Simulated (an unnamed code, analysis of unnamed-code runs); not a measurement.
## A hop of Ba in BaLa2S4 (I-42d), charge 0

Wanted: path and barrier of a jump of Ba in BaLa2S4 (I-42d) at charge 0. The case: Ba_i hop between interstitial places, in a cell of 56 host atoms with 1 Ba put in.

Calculated with the unnamed code; plane-wave PAW DFT, PBEsol; nudged elastic band between two relaxed defect structures.

## 1. The structure

The cell holds 57 atoms: 9 Ba, 16 La and 32 S. Cell: a = 12.447 Å, b = 12.447 Å, c = 12.477 Å, α = 59.9°, β = 59.9°, γ = 60.2°. It derives from BaLa2S4 (space group I-42d). Nearest the centre at fractional (0.803, 0.697, 0.363): Ba8 at 1.56 Å, S52 at 1.57 Å, Ba57 at 1.86 Å, S44 at 2.73 Å, La19 at 3.05 Å, S31 at 3.28 Å, La11 at 3.43 Å, La13 at 3.47 Å.

The cell's shortest repeat is 12.4 Å.

## 2. Relaxation of the start point, charge 0

A barrier is counted from a minimum, so both ends are relaxed first. Small random displacements break the symmetry of the ideal sites, so that the defect can distort if it gains by it.

q0.start/input.yaml

```yaml
crystal:
  lattice:
    - [0.0, 8.82241616, 8.78013777]
    - [8.82241616, 0.0, 8.78013777]
    - [8.82241616, 8.82241616, 0.0]
  atoms:
    - { symbol: Ba, position: [0.125, 0.625, 0.375] }
    - { symbol: Ba, position: [0.375, 0.875, 0.625] }
    - { symbol: Ba, position: [0.625, 0.125, 0.875] }
    - { symbol: Ba, position: [0.875, 0.375, 0.125] }
    - { symbol: Ba, position: [0.0, 0.0, 0.5] }
    - { symbol: Ba, position: [0.25, 0.25, 0.75] }
    - { symbol: Ba, position: [0.5, 0.5, 0.0] }
    - { symbol: Ba, position: [0.75, 0.75, 0.25] }
    - { symbol: La, position: [0.12368136, 1.00131864, 0.12631864] }
    - { symbol: La, position: [0.37368136, 0.25131864, 0.37631864] }
    - { symbol: La, position: [0.62368136, 0.50131864, 0.62631864] }
    - { symbol: La, position: [0.87368136, 0.75131864, 0.87631864] }
    - { symbol: La, position: [-0.00131864, 0.37631864, 0.37368136] }
    - { symbol: La, position: [0.24868136, 0.62631864, 0.62368136] }
    - { symbol: La, position: [0.49868136, 0.87631864, 0.87368136] }
    - { symbol: La, position: [0.74868136, 0.12631864, 0.12368136] }
    - { symbol: La, position: [0.25131864, 0.37368136, -0.00131864] }
    - { symbol: La, position: [0.50131864, 0.62368136, 0.24868136] }
    - { symbol: La, position: [0.75131864, 0.87368136, 0.49868136] }
    - { symbol: La, position: [1.00131864, 0.12368136, 0.74868136] }
    - { symbol: La, position: [0.12631864, 0.74868136, 1.00131864] }
    - { symbol: La, position: [0.37631864, -0.00131864, 0.25131864] }
    - { symbol: La, position: [0.62631864, 0.24868136, 0.50131864] }
    - { symbol: La, position: [0.87631864, 0.49868136, 0.75131864] }
    - { symbol: S, position: [0.23611748, 0.82415068, 0.34321553] }
    - { symbol: S, position: [0.48611748, 0.07415068, 0.59321553] }
    - { symbol: S, position: [0.73611748, 0.32415068, 0.84321553] }
    - { symbol: S, position: [0.98611748, 0.57415068, 0.09321553] }
    - { symbol: S, position: [0.07415068, 0.48611748, 0.84651631] }
    - { symbol: S, position: [0.32415068, 0.73611748, 0.09651631] }
    - { symbol: S, position: [0.57415068, 0.98611748, 0.34651631] }
    - { symbol: S, position: [0.82415068, 0.23611748, 0.59651631] }
    - { symbol: S, position: [0.21821553, 0.97151631, 0.86111748] }
    - { symbol: S, position: [0.46821553, 0.22151631, 0.11111748] }
    - { symbol: S, position: [0.71821553, 0.47151631, 0.36111748] }
    - { symbol: S, position: [0.96821553, 0.72151631, 0.61111748] }
    - { symbol: S, position: [0.11111748, 0.19915068, 0.22151631] }
    - { symbol: S, position: [0.36111748, 0.44915068, 0.47151631] }
    - { symbol: S, position: [0.61111748, 0.69915068, 0.72151631] }
    - { symbol: S, position: [0.86111748, 0.94915068, 0.97151631] }
    - { symbol: S, position: [0.19915068, 0.11111748, 0.46821553] }
    - { symbol: S, position: [0.44915068, 0.36111748, 0.71821553] }
    - { symbol: S, position: [0.69915068, 0.61111748, 0.96821553] }
    - { symbol: S, position: [0.94915068, 0.86111748, 0.21821553] }
    - { symbol: S, position: [0.09321553, 0.34651631, 0.57415068] }
    - { symbol: S, position: [0.34321553, 0.59651631, 0.82415068] }
    - { symbol: S, position: [0.59321553, 0.84651631, 0.07415068] }
    - { symbol: S, position: [0.84321553, 0.09651631, 0.32415068] }
    - { symbol: S, position: [0.09651631, 0.84321553, 0.73611748] }
    - { symbol: S, position: [0.34651631, 0.09321553, 0.98611748] }
    - { symbol: S, position: [0.59651631, 0.34321553, 0.23611748] }
    - { symbol: S, position: [0.84651631, 0.59321553, 0.48611748] }
    - { symbol: S, position: [0.22151631, 0.46821553, 0.19915068] }
    - { symbol: S, position: [0.47151631, 0.71821553, 0.44915068] }
    - { symbol: S, position: [0.72151631, 0.96821553, 0.69915068] }
    - { symbol: S, position: [0.97151631, 0.21821553, 0.94915068] }
    - { symbol: Ba, position: [0.632083, 0.75298, 0.473742] }
basis:
  ecutwfc: 420
  xc_grid: 2
hamiltonian:
  xc: pbesol
kpoints:
  mp_grid: { grid: [1, 1, 1], shift: [0.25, 0.25, 0.25] }
scf:
  occupations: { method: fixed }
  max_iter: 150
output:
  forces: true
relax:
  f_tol: 0.02
  max_steps: 70
  random_displacement: { amplitude: 0.03, seed: 2983 }
```

Command:

```
dft run input.yaml --threads 32 --pin off --max-ram 84787MiB --backend cuda --events-out ev --progress --plain --runs-dir out --max-vram 78GiB
```

Numbers of over 12 decimals in the logs are rounded to 6 here.

Output:

```text
[...]
Engine: dft, aarch64-unknown-linux-gnu
[...]
Pseudopotential: Ba, paw, valence charge 10, recommended cutoff 420 eV (normal), Ba.paw
Pseudopotential: La, paw, valence charge 11, recommended cutoff 420 eV (normal), La.paw
Pseudopotential: S, paw, valence charge 6, recommended cutoff 420 eV (normal), S.paw
Functional definition: PBEsol
[...]
Crystal: 57 atoms, lattice volume = 1366.805 Å³
Basis set: ecut = 420 eV, 26637 PW (Γ), exchange–correlation on 180×180×180 points (8 copies of the dense FFT grid, shifted against one another)
Bands: 286, of which v1, the nominal top of the filled ones, is band 229 counted from 1 (228 counted from 0)
[...]
k-points: 1
[...]
Functional: x = pbesol(κ = 0.804, μ = 0.123457), c = pbesol(β = 0.046)
SCF iter   1: F=—  HF=-179777.767960 eV  |F-HF|=—  |Δ(HF+E_count)|=         —  Δρ=1.47e-2  dr2=1.48e1  ethr=1.77e-3  ⟨swp⟩=9.0  Hψ=1668  notcnv=0  defer=55
[...]
SCF iter   2: F=—  HF=-179774.928120 eV  |F-HF|=—  |Δ(HF+E_count)|=    2.84e0  Δρ=5.16e-3  dr2=8.76e-1  ethr=1.77e-3  ⟨swp⟩=6.0  Hψ=554  notcnv=0  defer=54
[...]
SCF 1 converged in 8 iterations: F = -179774.685380 eV  dr2 = 4.48e-6
[...]
relax step   1: F+E_penalty+E_count = -179774.68537983 eV  Δ(F+E_penalty+E_count) = +0.000e0 eV  max|allowed force component| = 1.018e1 eV/Å  Δτ_max = 0.0000 Å  (8 SCF iters, dr2 threshold 1.00e-5 eV, [...]
[...]
SCF iter   2: F=—  HF=-179778.255266 eV  |F-HF|=—  |Δ(HF+E_count)|=   3.99e-1  Δρ=2.28e-3  dr2=1.83e-1  ethr=4.16e-4  ⟨swp⟩=4.0  Hψ=403  notcnv=0  defer=55
[...]
SCF iter   6: F=-179778.203297 eV  HF=-179778.203308 eV  |F-HF|=1.15e-5  |Δ(HF+E_count)|=   6.57e-6  Δρ=2.87e-5  dr2=2.09e-5  ethr=2.18e-8  ⟨swp⟩=3.0  Hψ=1195  notcnv=0
[...]
SCF 8 converged in 6 iterations: F = -179780.363650 eV  dr2 = 4.57e-8
[...]
SCF converged after 6 iterations
[...]
```

The job ended after 5.7 s (1 × NVIDIA GB200 with 32 threads of Arm Neoverse V2, shared host; peak memory 1.4 GiB; 21 s of CPU time).

Relaxation path:

```tsv
step	energy less that of the first step (eV)	largest force component (eV/Å)
1	0.0000	10.1802
3	-5.3573	0.7740
5	-5.6702	0.1692
7	-5.6772	0.0587
8	-5.6783	0.0146
```

Relaxation step 7 was tried and not accepted.

The atoms that moved most (Å, from the sites as typed, ahead of the random displacement, the mean shift of all atoms taken out):

```tsv
atom	dx	dy	dz	length
La11	-0.262	0.091	-0.208	0.347
La19	0.240	0.065	0.237	0.344
S52	-0.241	0.224	-0.090	0.341
S39	0.224	0.243	0.080	0.340
Ba2	0.289	-0.064	-0.167	0.340
Ba8	-0.285	-0.061	0.154	0.329
Ba57	0.216	0.151	-0.091	0.279
S54	-0.014	-0.200	-0.135	0.242
```

Neighbours of Ba57 at the end:

```tsv
atom	distance (Å)
S39	2.752
S31	2.752
S54	2.757
S52	2.760
La19	3.008
La11	3.009
Ba2	3.013
Ba8	3.024
```

Numbers from this step:

```
free energy                                                                                       : -179780.3637 eV
r.m.s. move of the farther half of the atoms                                                      : 0.05852 Å
largest move from the ideal geometry of this structure, a common shift of the far atoms taken out : 0.3478 Å
```

The relaxation gained 5.678 eV and ended with a largest force component of 0.015 eV/Å.

## 3. Relaxation of the end point, charge 0

The end point is relaxed in the same cell and settings, so that the two energies compare. Atoms more than 3.2 Å from the middle of the hop start where the first relaxation left them, the nearer ones on or close to their ideal places, with small random displacements.

q0.end/input.yaml

```yaml
crystal:
  lattice:
    - [0.0, 8.82241616, 8.78013777]
    - [8.82241616, 0.0, 8.78013777]
    - [8.82241616, 8.82241616, 0.0]
  atoms:
    - { symbol: Ba, position: [0.12580191, 0.62358739, 0.37479921] }
    - { symbol: Ba, position: [0.34665802, 0.88460663, 0.64718473] }
[... 5 atom lines left out ...]
    - { symbol: Ba, position: [0.75, 0.75, 0.25] }
[... 2 atom lines left out ...]
    - { symbol: La, position: [0.63302922, 0.46860364, 0.6283614] }
[... 1 atom line left out ...]
    - { symbol: La, position: [0.00776952, 0.36613258, 0.37135066] }
[... 5 atom lines left out ...]
    - { symbol: La, position: [0.75131864, 0.87368136, 0.49868136] }
[... 8 atom lines left out ...]
    - { symbol: S, position: [0.99609712, 0.56854461, 0.08518879] }
[... 2 atom lines left out ...]
    - { symbol: S, position: [0.57306809, 1.00482824, 0.32798699] }
[... 3 atom lines left out ...]
    - { symbol: S, position: [0.72038594, 0.47143129, 0.35974557] }
[... 8 atom lines left out ...]
    - { symbol: S, position: [0.94915068, 0.86111748, 0.21821553] }
[... 7 atom lines left out ...]
    - { symbol: S, position: [0.84651631, 0.59321553, 0.48611748] }
[... 1 atom line left out ...]
    - { symbol: S, position: [0.45447806, 0.72022679, 0.44452732] }
[... 2 atom lines left out ...]
    - { symbol: Ba, position: [0.9737, 0.6412, 0.253] }
basis:
  ecutwfc: 420
  xc_grid: 2
hamiltonian:
  xc: pbesol
kpoints:
  mp_grid: { grid: [1, 1, 1], shift: [0.25, 0.25, 0.25] }
scf:
  occupations: { method: fixed }
  max_iter: 150
output:
  forces: true
relax:
  f_tol: 0.02
  max_steps: 70
  random_displacement: { amplitude: 0.01, seed: 2983 }
```

Output:

```text
[...]
Crystal: 57 atoms, lattice volume = 1366.805 Å³
Basis set: ecut = 420 eV, 26637 PW (Γ), exchange–correlation on 180×180×180 points (8 copies of the dense FFT grid, shifted against one another)
Bands: 286, of which v1, the nominal top of the filled ones, is band 229 counted from 1 (228 counted from 0)
[...]
k-points: 1
[...]
SCF iter   1: F=—  HF=-179776.492120 eV  |F-HF|=—  |Δ(HF+E_count)|=         —  Δρ=1.22e-2  dr2=9.69e0  ethr=1.77e-3  ⟨swp⟩=9.0  Hψ=1153  notcnv=0  defer=55
[...]
SCF iter   2: F=—  HF=-179774.621683 eV  |F-HF|=—  |Δ(HF+E_count)|=    1.87e0  Δρ=4.59e-3  dr2=6.54e-1  ethr=1.77e-3  ⟨swp⟩=6.0  Hψ=486  notcnv=0  defer=53
[...]
SCF 1 converged in 8 iterations: F = -179774.449406 eV  dr2 = 1.93e-6
[...]
relax step   1: F+E_penalty+E_count = -179774.44940614 eV  Δ(F+E_penalty+E_count) = +0.000e0 eV  max|allowed force component| = 8.865e0 eV/Å  Δτ_max = 0.0000 Å  (8 SCF iters, dr2 threshold 1.00e-5 eV, [...]
[...]
SCF 8 converged in 6 iterations: F = -179780.375425 eV  dr2 = 4.69e-8
[...]
SCF converged after 6 iterations
[...]
```

Wall time 5.2 s (1 × NVIDIA GB200 with 32 threads); peak memory 1.4 GiB; 21 s of CPU time.

The steps of the relaxation:

```tsv
step	energy less that of the first step (eV)	largest force component (eV/Å)
1	0.0000	8.8649
3	-4.9715	1.2478
5	-5.9210	0.1031
7	-5.9241	0.0649
8	-5.9260	0.0049
```

Relaxation step 7 was tried and not accepted.

The atoms that moved most (Å, from the sites as typed, ahead of the random displacement):

```tsv
atom	dx	dy	dz	length
Ba2	-0.327	0.079	0.199	0.391
La21	-0.068	-0.309	0.224	0.388
La11	0.309	-0.098	0.139	0.353
S53	-0.231	0.243	-0.103	0.351
Ba1	0.064	0.286	0.158	0.332
Ba8	0.074	-0.275	-0.168	0.330
S39	-0.160	-0.231	-0.117	0.304
La13	0.040	0.187	-0.222	0.293
```

Neighbours of Ba57 at the end:

```tsv
atom	distance (Å)
S53	2.749
S28	2.754
S44	2.760
S52	2.762
La21	3.001
La13	3.010
Ba8	3.019
Ba1	3.025
```

This step gave:

```
free energy                                                                                       : -179780.3754 eV
r.m.s. move of the farther half of the atoms                                                      : 0.06282 Å
largest move from the ideal geometry of this structure, a common shift of the far atoms taken out : 0.3586 Å
```

The relaxation gained 5.926 eV and ended with a largest force component of 0.0049 eV/Å. The end lies 0.012 eV below the start.

## 4. Nudged elastic band, charge 0

5 movable images are laid between the ends on a pair-potential path, which keeps atoms from colliding in the first guess. Each image feels the true force across the path and a spring force along it. The highest image is set to climb to the top of the path.

This step: plane-wave PAW DFT, PBEsol; nudged elastic band between two relaxed defect structures.

q0.neb/input.yaml

```yaml
crystal:
  lattice:
    - [0.0, 8.82241616, 8.78013777]
    - [8.82241616, 0.0, 8.78013777]
    - [8.82241616, 8.82241616, 0.0]
  atoms:
    - { symbol: Ba, position: [0.1250651, 0.62429745, 0.37462885] }
    - { symbol: Ba, position: [0.3459212, 0.88531669, 0.64701437] }
    - { symbol: Ba, position: [0.62404796, 0.12163938, 0.87993399] }
    - { symbol: Ba, position: [0.87690399, 0.37562221, 0.12444333] }
    - { symbol: Ba, position: [0.00659094, -0.00211987, 0.49776442] }
    - { symbol: Ba, position: [0.25101536, 0.24790459, 0.7501337] }
    - { symbol: Ba, position: [0.5011274, 0.50033256, -0.00155424] }
    - { symbol: Ba, position: [0.7719012, 0.74587646, 0.22138302] }
    - { symbol: La, position: [0.12112708, 1.00181709, 0.12725626] }
    - { symbol: La, position: [0.37219897, 0.25563416, 0.37440247] }
    - { symbol: La, position: [0.63229241, 0.46931371, 0.62819105] }
    - { symbol: La, position: [0.8750052, 0.75022015, 0.87162501] }
    - { symbol: La, position: [0.00703271, 0.36684264, 0.3711803] }
    - { symbol: La, position: [0.24457947, 0.62447699, 0.62460363] }
    - { symbol: La, position: [0.49738567, 0.87976522, 0.88016831] }
    - { symbol: La, position: [0.7505712, 0.13186332, 0.11704613] }
    - { symbol: La, position: [0.25347592, 0.37549966, -0.00473784] }
    - { symbol: La, position: [0.50021556, 0.62311536, 0.24559737] }
    - { symbol: La, position: [0.75534939, 0.89694147, 0.50220271] }
    - { symbol: La, position: [0.99726265, 0.12833964, 0.74820827] }
    - { symbol: La, position: [0.12902377, 0.7465099, 1.00344447] }
    - { symbol: La, position: [0.37461385, 0.001258, 0.24835041] }
    - { symbol: La, position: [0.62355936, 0.25152827, 0.49722194] }
    - { symbol: La, position: [0.87865418, 0.49694234, 0.75209731] }
    - { symbol: S, position: [0.23279445, 0.82522079, 0.33820468] }
    - { symbol: S, position: [0.48549734, 0.07267785, 0.59384453] }
    - { symbol: S, position: [0.73589651, 0.32151277, 0.84373243] }
    - { symbol: S, position: [0.99536031, 0.56925467, 0.08501843] }
    - { symbol: S, position: [0.07303722, 0.48434155, 0.84517267] }
    - { symbol: S, position: [0.32409833, 0.73454249, 0.09507672] }
    - { symbol: S, position: [0.57233128, 1.0055383, 0.32781663] }
    - { symbol: S, position: [0.82719175, 0.22645618, 0.59641114] }
    - { symbol: S, position: [0.21083131, 0.97577132, 0.86925714] }
    - { symbol: S, position: [0.46595972, 0.2273112, 0.10643959] }
    - { symbol: S, position: [0.71964913, 0.47214136, 0.35957521] }
    - { symbol: S, position: [0.96992109, 0.7219208, 0.61020749] }
    - { symbol: S, position: [0.1134916, 0.19671489, 0.21898044] }
    - { symbol: S, position: [0.36112016, 0.44905845, 0.47013175] }
    - { symbol: S, position: [0.61714647, 0.70245947, 0.7432053] }
    - { symbol: S, position: [0.86369554, 0.94995037, 0.96702178] }
    - { symbol: S, position: [0.19943093, 0.11001647, 0.46745491] }
    - { symbol: S, position: [0.44625044, 0.35411153, 0.72061229] }
    - { symbol: S, position: [0.70012504, 0.60970711, 0.97678163] }
    - { symbol: S, position: [0.94573785, 0.86203879, 0.21979201] }
    - { symbol: S, position: [0.10225286, 0.33913055, 0.57341117] }
    - { symbol: S, position: [0.34495621, 0.5976717, 0.82051236] }
    - { symbol: S, position: [0.59227212, 0.84838526, 0.07354619] }
    - { symbol: S, position: [0.8470961, 0.10567802, 0.31883502] }
    - { symbol: S, position: [0.09254189, 0.84388644, 0.73742419] }
    - { symbol: S, position: [0.34528462, 0.09530373, 0.9867774] }
    - { symbol: S, position: [0.59608346, 0.34419797, 0.23463442] }
    - { symbol: S, position: [0.86815371, 0.56160656, 0.49001209] }
    - { symbol: S, position: [0.22177939, 0.47005234, 0.19798192] }
    - { symbol: S, position: [0.45374125, 0.72093686, 0.44435696] }
    - { symbol: S, position: [0.72342305, 0.97322224, 0.70014688] }
    - { symbol: S, position: [0.97068141, 0.22334866, 0.94542681] }
    - { symbol: Ba, position: [0.62361933, 0.7513006, 0.4994994] }
basis:
  ecutwfc: 420
  xc_grid: 2
hamiltonian:
  xc: pbesol
kpoints:
  mp_grid: { grid: [1, 1, 1], shift: [0.25, 0.25, 0.25] }
scf:
  occupations: { method: fixed }
  max_iter: 150
output:
  forces: true
neb:
  images: 5
  f_tol: 0.04
  climbing: true
  initial_path: idpp
  max_iterations: 45
  order_check: false
  final_atoms:
    - { symbol: Ba, position: [0.14571036, 0.62121759, 0.38585453] }
    - { symbol: Ba, position: [0.37933903, 0.87414464, 0.62202576] }
[... 5 atom lines left out ...]
    - { symbol: Ba, position: [0.7190397, 0.76145227, 0.24842994] }
[... 2 atom lines left out ...]
    - { symbol: La, position: [0.61624299, 0.50085317, 0.63262631] }
[... 1 atom line left out ...]
    - { symbol: La, position: [0.00181333, 0.34643299, 0.39710994] }
[... 5 atom lines left out ...]
    - { symbol: La, position: [0.74718471, 0.87697445, 0.50096288] }
[... 8 atom lines left out ...]
    - { symbol: S, position: [0.99176212, 0.57927533, 0.06007264] }
[... 2 atom lines left out ...]
    - { symbol: S, position: [0.57135734, 0.9864154, 0.34789948] }
[... 3 atom lines left out ...]
    - { symbol: S, position: [0.71880374, 0.47312901, 0.36191712] }
[... 8 atom lines left out ...]
    - { symbol: S, position: [0.94386615, 0.8821027, 0.21962152] }
[... 7 atom lines left out ...]
    - { symbol: S, position: [0.82584986, 0.59701251, 0.50443279] }
[... 1 atom line left out ...]
    - { symbol: S, position: [0.46535078, 0.718578, 0.45134414] }
[... 2 atom lines left out ...]
    - { symbol: Ba, position: [0.99828225, 0.62684378, 0.24949459] }
```

Output:

```text
Warning: neb: disabling space-group detection — the band's intermediate images generally break the endpoint symmetry, so the full k-mesh is solved, and no spatial operation symmetrises the density, ex [...]
[...]
Crystal: 57 atoms, lattice volume = 1366.805 Å³
Basis set: ecut = 420 eV, 26637 PW (Γ), exchange–correlation on 180×180×180 points (8 copies of the dense FFT grid, shifted against one another)
Bands: 286, of which v1, the nominal top of the filled ones, is band 229 counted from 1 (228 counted from 0)
[...]
SCF iter   1: F=—  HF=-179780.695683 eV  |F-HF|=—  |Δ(HF+E_count)|=         —  Δρ=7.10e-3  dr2=1.88e0  ethr=1.77e-3  ⟨swp⟩=7.0  Hψ=1067  notcnv=0  defer=53
[...]
SCF iter   2: F=—  HF=-179780.387128 eV  |F-HF|=—  |Δ(HF+E_count)|=   3.09e-1  Δρ=2.79e-3  dr2=1.52e-1  ethr=4.11e-4  ⟨swp⟩=4.0  Hψ=419  notcnv=0  defer=55
[...]
SCF iter   9: F=-179780.363650 eV  HF=-179780.363650 eV  |F-HF|=1.75e-8  |Δ(HF+E_count)|=   9.84e-9  Δρ=1.06e-6  dr2=3.61e-8  ethr=2.18e-11  ⟨swp⟩=6.0  Hψ=979  notcnv=0
SCF 1 converged in 9 iterations: F = -179780.363650 eV  dr2 = 3.61e-8
[...]
SCF 3 converged in 10 iterations: F = -179778.443857 eV  dr2 = 2.09e-8
[...]
SCF 8 converged in 9 iterations: F = -179779.380266 eV  dr2 = 9.17e-8
[...]
SCF 98 converged in 6 iterations: F = -179779.901222 eV  dr2 = 9.90e-8
[...]
SCF 103 converged in 6 iterations: F = -179779.898558 eV  dr2 = 5.72e-8
[...]
SCF 118 converged in 6 iterations: F = -179779.738452 eV  dr2 = 9.93e-9
[...]
```

The job ended after 48 s (1 × NVIDIA GB200 with 32 threads; peak memory 2.6 GiB).

The path, image by image:

```tsv
image	path (Å)	energy (eV)	Ba57: x, y, z (Å)
0	0.000	0.0000	11.035, 9.909, 12.072
1	1.341	0.4720	10.524, 10.219, 12.448
2	2.682	0.4680	10.125, 10.823, 12.936
3	4.022	0.8670	9.462, 11.290, 13.219
4	5.363	1.1470	8.369, 11.262, 13.520
5	6.556	0.6260	7.986, 11.072, 13.923
6	7.748	-0.0110	7.731, 11.008, 14.269
```

This step gave:

```
free energy      : -179779.2167 eV
barrier forward  : 1.147 eV
barrier backward : 1.159 eV
end less start   : -0.01177 eV
hop length       : 4.117 Å
```

Track of the atom that was set to move:

```tsv
image	x (Å)	y (Å)	z (Å)	nearest neighbour	distance (Å)
0	11.04	9.909	12.07	S	2.752
1	10.52	10.22	12.45	S	2.693
2	10.12	10.82	12.94	S	2.722
3	9.462	11.29	13.22	S	2.668
4	8.369	11.26	13.52	S	2.735
5	7.986	11.07	13.92	S	2.712
6	7.731	11.01	14.27	S	2.749
```

The band met its tolerance of 0.04 eV/Å after 24 iterations, with image 4 on top (the start counts as 0). Ba57, which moves farthest between the ends, has 4 S at 2.75 Å, 2 La at 3.01 Å and 2 Ba at 3.01 Å nearest at the start and 4 S at 2.73 to 3.04 Å, 1 La at 2.99 Å and 2 Ba at 3.03 to 3.13 Å at the top. The path has 2 maxima, and only the highest was climbed; it lies 0.68 eV above the dip at image 2.

(Part 1 of 2 ends here.)

[Logs are printed without paths, hosts, clocks, repeated set-up lines and the standing remarks that a program may print on its own settings, such as how far it seeks lower states.]

[Hosts, paths, dates, database ids (printed as entryN), source tags and the programs' standing remarks are cut or masked in the printed files.]
